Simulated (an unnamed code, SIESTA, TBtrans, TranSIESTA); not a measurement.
# Green-function transport: 3 layers of Al in Au(100), on the host's in-plane sites, part 3 of 4

A study of how the conductance of 3 layers of Al in Au(100), on the host's in-plane sites changes with the level of theory. The current runs along the third cell vector; the first and last atoms are layers of the leads.

SIESTA 5.4.2, TranSIESTA 5.4.2, TBtrans 5.4.2 and the unnamed code; PBE, numerical atomic orbitals (DZP), PseudoDojo norm-conserving files converted to PSML; other levels are named step by step (the session's first sound run).

So far, transmission at the Fermi level: step 4 (transmission at zero bias, case PBE, DZP) 0.611; step 5 (unnamed code, PBE, case plane waves) 0.607. Also open channels of the lead: step 4 0.929.

**6. The junction at zero bias, case basis DZ**

This step: PBE, numerical atomic orbitals (DZ), PseudoDojo norm-conserving files converted to PSML; open system by non-equilibrium Green functions (TranSIESTA 5.4.2).

Changed here: basis DZ. A smaller basis is cheaper as a rule and a larger one more complete; the conductance shows what that is worth. The electrode was run again at this level first.

Input file DEV.fdf:

```
SystemLabel DEV
NumberOfAtoms 16
NumberOfSpecies 2
%block ChemicalSpeciesLabel
  1 79 Au
  2 13 Al
%endblock ChemicalSpeciesLabel
LatticeConstant 1.0 Ang
%block LatticeVectors
  2.948635 0.000000 0.000000
  0.000000 2.948635 0.000000
  0.000000 0.000000 32.793048
%endblock LatticeVectors
AtomicCoordinatesFormat Ang
%block AtomicCoordinatesAndAtomicSpecies
  0.000000 0.000000 1.042500 1
  1.474318 1.474318 3.127500 1
  0.000000 0.000000 5.212500 1
  1.474318 1.474318 7.297500 1
  0.000000 0.000000 9.382500 1
  1.474318 1.474318 11.467500 1
  0.000000 0.000000 13.458008 2
  1.474318 1.474318 15.354024 2
  0.000000 0.000000 17.250040 2
  1.474318 1.474318 19.240548 1
  0.000000 0.000000 21.325548 1
  1.474318 1.474318 23.410548 1
  0.000000 0.000000 25.495548 1
  1.474318 1.474318 27.580548 1
  0.000000 0.000000 29.665548 1
  1.474318 1.474318 31.750548 1
%endblock AtomicCoordinatesAndAtomicSpecies
XC.Functional GGA
XC.Authors PBE
PAO.BasisSize DZ
PAO.EnergyShift 0.01 Ry
PAO.SplitNorm 0.15
Mesh.Cutoff 300 Ry
ElectronicTemperature 300 K
Spin non-polarized
MaxSCFIterations 200
SCF.MustConverge true
SCF.DM.Tolerance 0.002
SCF.H.Tolerance 0.03 eV
TS.SCF.DM.Tolerance 0.0001
TS.SCF.H.Tolerance 2.205e-04 Ry
SCF.Mixer.Method Pulay
SCF.Mixer.Weight 0.05
SCF.Mixer.History 10
WriteMullikenPop 1
%block kgrid.MonkhorstPack
  10 0 0 0.0
  0 10 0 0.0
  0 0 2 0.0
%endblock kgrid.MonkhorstPack
%block TS.Elecs
  Left
  Right
%endblock TS.Elecs
%block TS.Elec.Left
  HS ELEC.TSHS
  DM-init bulk
  chemical-potential Left
  semi-inf-direction -A3
  electrode-position 1
  bulk true
  Eta 0.0001 eV
  Out-of-core true
  tbt.Out-of-core false
%endblock TS.Elec.Left
%block TS.Elec.Right
  HS ELEC.TSHS
  DM-init bulk
  chemical-potential Right
  semi-inf-direction +A3
  electrode-position end -1
  bulk true
  Eta 0.0001 eV
  Out-of-core true
  tbt.Out-of-core false
%endblock TS.Elec.Right
%block TS.ChemPots
  Left
  Right
%endblock TS.ChemPots
%block TS.ChemPot.Left
  mu V/2
  contour.eq
    begin
      C-Left
      T-Left
    end
%endblock TS.ChemPot.Left
%block TS.Contour.C-Left
  part circle
  from -130.0 eV + V/2 to -10 kT + V/2
  points 40
  method g-legendre
%endblock TS.Contour.C-Left
%block TS.Contour.T-Left
  part tail
  from prev to inf
  points 10
  method g-fermi
%endblock TS.Contour.T-Left
%block TS.ChemPot.Right
  mu -V/2
  contour.eq
    begin
      C-Right
      T-Right
    end
%endblock TS.ChemPot.Right
%block TS.Contour.C-Right
  part circle
  from -130.0 eV - V/2 to -10 kT - V/2
  points 40
  method g-legendre
%endblock TS.Contour.C-Right
%block TS.Contour.T-Right
  part tail
  from prev to inf
  points 10
  method g-fermi
%endblock TS.Contour.T-Right
TS.Elecs.Neglect.Principal true
TS.Contours.Eq.Pole 2.5 eV
%block TS.Contours.nEq
  neq
%endblock TS.Contours.nEq
%block TS.Contour.nEq.neq
  part line
  from -|V|/2 - 5 kT to |V|/2 + 5 kT
  delta 0.02 eV
  method mid-rule
%endblock TS.Contour.nEq.neq
Diag.ParallelOverK true
SaveElectrostaticPotential true
DM.UseSaveDM true
SolutionMethod transiesta
TS.Voltage 0 eV
TS.SCF.dQ.Converge false
TS.Contours.nEq.Eta 0.005 eV
```

Started as:

```console
OMP_NUM_THREADS=1 mpirun -n 4 siesta DEV.fdf > dz.scf0.out
```

Log:

```text
[...]
initatomlists: Number of atoms, orbitals, and projectors:     16   232   379
siesta: k-grid: Number of k-points = 116
ts: Voltage                                         =    0.0000 Volts
Attempting to read DM, EDM from TSDE file... Failed...
Attempting to read DM from file... Failed...
InitMesh: MESH = 32 x 32 x 360 = 368640
[...]
iscf     Eharris(eV)        E_KS(eV)     FreeEng(eV)     dDmax    Ef(eV) dHmax(eV)
[...]
ts-scf:   12   -62467.361153   -62467.413410   -62467.413410  0.006660 -1.164939  0.208999
[...]
ts-scf:   14   -62467.422688   -62467.418763   -62467.418763  0.005277 -1.164939  0.004250
ts-q:   104.084    76.140    -0.094    76.140    -0.122  0.879E-02
ts-scf:   15   -62467.419618   -62467.419193   -62467.419193  0.000077 -1.164939  0.001646
[...]
SCF Convergence by DM+H criterion
max |DM_out - DM_in|         :     0.0000765944
max |H_out - H_in|      (eV) :     0.0016460101
     Q(TS) - Q(dev)          :     0.0087867292
SCF cycle converged after 15 iterations
Total charge                  [Q]  :    256.00879
Excess charge                [dQ]  :  8.78673E-03
siesta:         Total =  -52579.432316
siesta:         Fermi =      -1.164939
Job completed
```

The open region is not held to a fixed charge; it ends 0.0088 electron over neutrality, which is small. The largest force on an atom between the electrode layers and over 3 Å from them is 1.3 eV/Å, so this geometry lies well off its minimum at this level.

**7. T(E) at 0 V, case basis DZ**

This step: PBE, numerical atomic orbitals (DZ), PseudoDojo norm-conserving files converted to PSML; open system by non-equilibrium Green functions (TBtrans 5.4.2).

Input file TBT.fdf:

```
TS.Voltage 0 eV
%block TBT.k
  18 0 0 0.0
  0 18 0 0.0
  0 0 1 0.0
%endblock TBT.k
%block TBT.Contour.line
  from -1.02 eV to 1.02 eV
  delta 0.04 eV
  method mid-rule
%endblock TBT.Contour.line
TBT.T.Bulk true
TBT.DOS.Gf true
TBT.T.Eig 0
TBT.Elecs.Eta 0.0001 eV
%include DEV.fdf
```

Started as:

```console
OMP_NUM_THREADS=1 mpirun -n 4 tbtrans TBT.fdf > dz.tbt0.out
```

Log:

```text
[set-up: chosen lines alone; mixer, timer, moment and ruler lines and repeats of a warning are left out throughout]
                           *  WELCOME TO TBtrans  *
reinit: Reading from file TBT.fdf
reinit: System Label: DEV
tbt: Number of transport k-points = 164
tbt: Electronic temperature (reference)             =  300.0000 K
tbt: No applied bias
tbt:           >> Electrodes <<
tbt: >> Left
tbt:   Chemical shift                               =    0.000000 eV
tbt:   Electronic temperature                       =  300.000000 K
[...]
tbt:   Electronic temperature                       =  300.000000 K
tbt:   Electrode self-energy imaginary Eta          =  0.1000E-03 eV
ts:              >> TBtrans contour <<
 Left principal cell is perfect!
 Right principal cell is perfect!
Region (8): [A]-device
  [ 5 -- 12 ]
  [ 1 -- 4 ]
  [ 5 -- 7 ]
  [ 13 -- 16 ]
  [ 11 -- 12 ]
Region (3): [TRI] device region
tbt: Estimated file size of DEV.TBT.nc: 7.507 MB
[...]
Currents (ensure entire Fermi function window):
Left -> Right, V [V] / I [A]:  0.00000     V /  0.00000     A
Left -> Right, V [V] / P [W]:  0.00000     V /  0.00000     W
```

One spin. Transmission against energy, zero at the Fermi level:

energy (eV), transmission and a bar from the least value:
```
   -1.000      0.520 
   -0.920      0.541 ###
   -0.880      0.542 ###
   -0.800      0.554 ####
   -0.720      0.586 ########
   -0.640      0.625 ############
   -0.600      0.616 ###########
   -0.520      0.647 ###############
   -0.480      0.652 ################
   -0.440      0.633 #############
   -0.360      0.587 ########
   -0.320      0.598 #########
   -0.240      0.594 #########
   -0.160      0.614 ###########
   -0.120      0.609 ###########
   -0.040      0.621 ############
    0.000      0.601 ##########
    0.040      0.616 ###########
    0.120      0.646 ###############
    0.160      0.646 ###############
    0.240      0.657 ################
    0.320      0.660 #################
    0.360      0.634 #############
    0.440      0.649 ###############
    0.520      0.698 #####################
    0.600      0.699 #####################
    0.640      0.690 ####################
    0.720      0.717 #######################
    0.800      0.727 ########################
    0.880      0.712 #######################
    0.920      0.727 ########################
    1.000      0.774 ##############################
```

The conductance is 0.614 G0, 0.77 % over that of the case PBE, DZP. Per area that is a resistance of 0.00183 Ω µm², or 0.671 fΩ m² once the contact resistance of the lead's 0.9700 channels (thermal mean) is taken off.

**8. Self-consistent junction, 0 V, case functional LDA**

This step: LDA, numerical atomic orbitals (DZP), PseudoDojo norm-conserving files converted to PSML; open system by non-equilibrium Green functions (TranSIESTA 5.4.2).

Changed here: functional LDA. The functional moves the levels of the channel against the Fermi level. The electrode was run again at this level first.

DEV.fdf, as its differences from that of step 6:

```diff
@@ -32,5 +32,5 @@
 %endblock AtomicCoordinatesAndAtomicSpecies
-XC.Functional GGA
-XC.Authors PBE
-PAO.BasisSize DZ
+XC.Functional LDA
+XC.Authors PW92
+PAO.BasisSize DZP
 PAO.EnergyShift 0.01 Ry
```

Started as:

```console
OMP_NUM_THREADS=1 mpirun -n 4 siesta DEV.fdf > lda.scf0.out
```

Log:

```text
[...]
initatomlists: Number of atoms, orbitals, and projectors:     16   286   379
siesta: k-grid: Number of k-points = 116
ts: Voltage                                         =    0.0000 Volts
Attempting to read DM, EDM from TSDE file... Failed...
Attempting to read DM from file... Failed...
InitMesh: MESH = 32 x 32 x 360 = 368640
[...]
iscf     Eharris(eV)        E_KS(eV)     FreeEng(eV)     dDmax    Ef(eV) dHmax(eV)
[...]
ts-scf:   11   -62078.170757   -62078.178114   -62078.178114  0.000298 -2.681592  0.233854
[...]
ts-scf:   13   -62078.183702   -62078.183887   -62078.183887  0.000052 -2.681592  0.048533
ts-q:   103.417    75.409     0.582    75.409     0.592  0.668E-03
ts-scf:   14   -62078.180786   -62078.182437   -62078.182437  0.000051 -2.681592  0.000770
[...]
SCF Convergence by DM+H criterion
max |DM_out - DM_in|         :     0.0000512688
max |H_out - H_in|      (eV) :     0.0007698187
     Q(TS) - Q(dev)          :     0.0006682690
SCF cycle converged after 14 iterations
Total charge                  [Q]  :    256.00067
Excess charge                [dQ]  :  6.68269E-04
siesta:         Total =  -52373.198150
siesta:         Fermi =      -2.681592
Job completed
```

The open region is not held to a fixed charge; it ends 6.7e-4 electron over neutrality, which is small. The largest force on an atom between the electrode layers and over 3 Å from them is 1.3 eV/Å, so this geometry lies well off its minimum at this level.

**9. T(E) at 0 V, case functional LDA**

This step: LDA, numerical atomic orbitals (DZP), PseudoDojo norm-conserving files converted to PSML; open system by non-equilibrium Green functions (TBtrans 5.4.2).

TBT.fdf is that of step 7.

Started as:

```console
OMP_NUM_THREADS=1 mpirun -n 4 tbtrans TBT.fdf > lda.tbt0.out
```

Log:

```text
[set-up: chosen lines alone; mixer, timer, moment and ruler lines and repeats of a warning are left out throughout]
                           *  WELCOME TO TBtrans  *
reinit: Reading from file TBT.fdf
reinit: System Label: DEV
tbt: Number of transport k-points = 164
tbt: Electronic temperature (reference)             =  300.0000 K
tbt: No applied bias
tbt:           >> Electrodes <<
tbt: >> Left
tbt:   Chemical shift                               =    0.000000 eV
tbt:   Electronic temperature                       =  300.000000 K
[...]
tbt:   Electronic temperature                       =  300.000000 K
tbt:   Electrode self-energy imaginary Eta          =  0.1000E-03 eV
ts:              >> TBtrans contour <<
 Left principal cell is perfect!
 Right principal cell is perfect!
Region (8): [A]-device
  [ 5 -- 12 ]
  [ 1 -- 4 ]
  [ 5 -- 7 ]
  [ 13 -- 16 ]
  [ 11 -- 12 ]
Region (3): [TRI] device region
tbt: Estimated file size of DEV.TBT.nc: 9.231 MB
[...]
Currents (ensure entire Fermi function window):
Left -> Right, V [V] / I [A]:  0.00000     V /  0.00000     A
Left -> Right, V [V] / P [W]:  0.00000     V /  0.00000     W
```

One spin. Table of transmission by energy, zero at the Fermi level:

```
energy (eV)  transmission
     -1.000         0.492
     -0.920         0.540
     -0.880         0.539
     -0.800         0.550
     -0.720         0.550
     -0.640         0.565
     -0.600         0.576
     -0.520         0.587
     -0.440         0.598
     -0.400         0.602
     -0.360         0.585
     -0.320         0.566
     -0.240         0.538
     -0.160         0.582
     -0.120         0.605
     -0.040         0.617
      0.000         0.614
      0.040         0.621
      0.120         0.630
      0.160         0.616
      0.240         0.635
      0.320         0.642
      0.360         0.606
      0.440         0.610
      0.520         0.621
      0.600         0.653
      0.640         0.646
      0.680         0.655
      0.720         0.648
      0.800         0.652
      0.880         0.630
      0.920         0.629
      1.000         0.652
```

The conductance is 0.615 G0, 0.96 % over that of the case PBE, DZP. Per area that is a resistance of 0.00182 Ω µm², or 0.626 fΩ m² once the contact resistance of the lead's 0.9364 channels (thermal mean) is taken off.

**10. The junction at zero bias, case basis SZ**

This step: PBE, numerical atomic orbitals (SZ), PseudoDojo norm-conserving files converted to PSML; open system by non-equilibrium Green functions (TranSIESTA 5.4.2).

Changed here: basis SZ. A smaller basis is cheaper as a rule and a larger one more complete; the conductance shows what that is worth. The electrode was run again at this level first.

DEV.fdf, as its differences from that of step 8:

```diff
@@ -32,5 +32,5 @@
 %endblock AtomicCoordinatesAndAtomicSpecies
-XC.Functional LDA
-XC.Authors PW92
-PAO.BasisSize DZP
+XC.Functional GGA
+XC.Authors PBE
+PAO.BasisSize SZ
 PAO.EnergyShift 0.01 Ry
```

Started as:

```console
OMP_NUM_THREADS=1 mpirun -n 4 siesta DEV.fdf > sz.scf0.out
```

Log:

```text
[...]
initatomlists: Number of atoms, orbitals, and projectors:     16   142   379
siesta: k-grid: Number of k-points = 116
ts: Voltage                                         =    0.0000 Volts
Attempting to read DM, EDM from TSDE file... Failed...
Attempting to read DM from file... Failed...
InitMesh: MESH = 32 x 32 x 360 = 368640
[...]
iscf     Eharris(eV)        E_KS(eV)     FreeEng(eV)     dDmax    Ef(eV) dHmax(eV)
[...]
ts-scf:   14   -62709.264175   -62709.265647   -62709.265647  0.000209  2.682803  0.301900
[...]
mix: Pulay -- inversion failed, > SVD [rank/size] 7 / 9
ts-q:   103.954    75.941     0.042    75.941     0.055 -0.757E-02
ts-scf:   17   -62709.272710   -62709.272695   -62709.272695  0.000003  2.682803  0.000101
[...]
SCF Convergence by DM+H criterion
max |DM_out - DM_in|         :     0.0000028987
max |H_out - H_in|      (eV) :     0.0001013026
     Q(TS) - Q(dev)          :    -0.0075706768
SCF cycle converged after 17 iterations
Total charge                  [Q]  :    255.99243
Excess charge                [dQ]  : -7.57068E-03
siesta:         Total =  -52535.885500
siesta:         Fermi =       2.682803
Job completed
```

The open region is not held to a fixed charge; it ends 0.0076 electron under neutrality, which is small. The largest force on an atom between the electrode layers and over 3 Å from them is 2.0 eV/Å, so this geometry lies well off its minimum at this level.

**11. T(E) at 0 V, case basis SZ**

This step: PBE, numerical atomic orbitals (SZ), PseudoDojo norm-conserving files converted to PSML; open system by non-equilibrium Green functions (TBtrans 5.4.2).

TBT.fdf is that of step 9.

Started as:

```console
OMP_NUM_THREADS=1 mpirun -n 4 tbtrans TBT.fdf > sz.tbt0.out
```

Log:

```text
[set-up: chosen lines alone; mixer, timer, moment and ruler lines and repeats of a warning are left out throughout]
                           *  WELCOME TO TBtrans  *
reinit: Reading from file TBT.fdf
reinit: System Label: DEV
tbt: Number of transport k-points = 164
tbt: Electronic temperature (reference)             =  300.0000 K
tbt: No applied bias
tbt:           >> Electrodes <<
tbt: >> Left
tbt:   Chemical shift                               =    0.000000 eV
tbt:   Electronic temperature                       =  300.000000 K
[...]
tbt:   Electronic temperature                       =  300.000000 K
tbt:   Electrode self-energy imaginary Eta          =  0.1000E-03 eV
ts:              >> TBtrans contour <<
 Left principal cell is perfect!
 Right principal cell is perfect!
Region (8): [A]-device
  [ 5 -- 12 ]
  [ 1 -- 4 ]
  [ 5 -- 7 ]
  [ 13 -- 16 ]
  [ 11 -- 12 ]
Region (3): [TRI] device region
tbt: Estimated file size of DEV.TBT.nc: 4.635 MB
[...]
Currents (ensure entire Fermi function window):
Left -> Right, V [V] / I [A]:  0.00000     V /  0.00000     A
Left -> Right, V [V] / P [W]:  0.00000     V /  0.00000     W
```

One spin. Table of transmission by energy, zero at the Fermi level:

```
energy (eV)  transmission
     -1.000         0.477
     -0.920         0.500
     -0.800         0.521
     -0.720         0.516
     -0.640         0.527
     -0.600         0.509
     -0.520         0.492
     -0.440         0.505
     -0.320         0.506
     -0.240         0.485
     -0.160         0.516
     -0.040         0.523
      0.000         0.525
      0.040         0.527
      0.080         0.533
      0.160         0.515
      0.240         0.539
      0.320         0.535
      0.440         0.549
      0.520         0.586
      0.600         0.608
      0.680         0.624
      0.720         0.611
      0.800         0.617
      0.880         0.650
      0.920         0.644
      1.000         0.618
```

The conductance is 0.525 G0, 14 % under that of the case PBE, DZP. Per area that is a resistance of 0.00214 Ω µm², or 1.02 fΩ m² once the contact resistance of the lead's 1.003 channels (thermal mean) is taken off.

**12. The junction at zero bias, case two zetas on s and p semicore shells**

This step: PBE, numerical atomic orbitals (DZP), PseudoDojo norm-conserving files converted to PSML; open system by non-equilibrium Green functions (TranSIESTA 5.4.2).

Changed here: two zetas on s and p semicore shells. A second zeta on the semicore shells lowers the energy and can shift d bands. The electrode was run again at this level first.

DEV.fdf, as its differences from that of step 10:

```diff
@@ -34,3 +34,3 @@
 XC.Authors PBE
-PAO.BasisSize SZ
+PAO.BasisSize DZP
 PAO.EnergyShift 0.01 Ry
@@ -50,2 +50,13 @@
 WriteMullikenPop 1
+%block PAO.Basis
+Au 4
+  n=5 0 2
+    0.0 0.0
+  n=6 0 2 P 1
+    0.0 0.0
+  n=5 1 2
+    0.0 0.0
+  n=5 2 2
+    0.0 0.0
+%endblock PAO.Basis
 %block kgrid.MonkhorstPack
```

Started as:

```console
OMP_NUM_THREADS=1 mpirun -n 4 siesta DEV.fdf > semicore.scf0.out
```

Log:

```text
[...]
initatomlists: Number of atoms, orbitals, and projectors:     16   338   379
siesta: k-grid: Number of k-points = 116
ts: Voltage                                         =    0.0000 Volts
Attempting to read DM, EDM from TSDE file... Failed...
Attempting to read DM from file... Failed...
InitMesh: MESH = 32 x 32 x 360 = 368640
[...]
iscf     Eharris(eV)        E_KS(eV)     FreeEng(eV)     dDmax    Ef(eV) dHmax(eV)
[...]
ts-scf:   11   -62406.288673   -62406.306814   -62406.306814  0.000308 -2.202746  0.237106
[...]
ts-scf:   13   -62406.314373   -62406.310982   -62406.310982  0.000132 -2.202746  0.043035
ts-q:   103.584    75.578     0.415    75.578     0.424  0.716E-03
ts-scf:   14   -62406.307996   -62406.309568   -62406.309568  0.000037 -2.202746  0.002402
[...]
SCF Convergence by DM+H criterion
max |DM_out - DM_in|         :     0.0000372448
max |H_out - H_in|      (eV) :     0.0024022963
     Q(TS) - Q(dev)          :     0.0007161771
SCF cycle converged after 14 iterations
Total charge                  [Q]  :    256.00072
Excess charge                [dQ]  :  7.16177E-04
siesta:         Total =  -52601.692749
siesta:         Fermi =      -2.202746
Job completed
```

The open region is not held to a fixed charge; it ends 7.2e-4 electron over neutrality, which is small. The largest force on an atom between the electrode layers and over 3 Å from them is 1.1 eV/Å, so this geometry lies well off its minimum at this level.

(Part 3 of 4 ends here.)

[Logs are printed without paths, hosts, clocks, repeated set-up lines and the standing remarks that a program may print on its own settings, such as how far it seeks lower states.]

[Hosts, paths, dates, database ids (printed as entryN), source tags and the programs' standing remarks are cut or masked in the printed files.]

[The hand estimate by Mott's formula is printed only where it lies within 25 % of the full integral.]
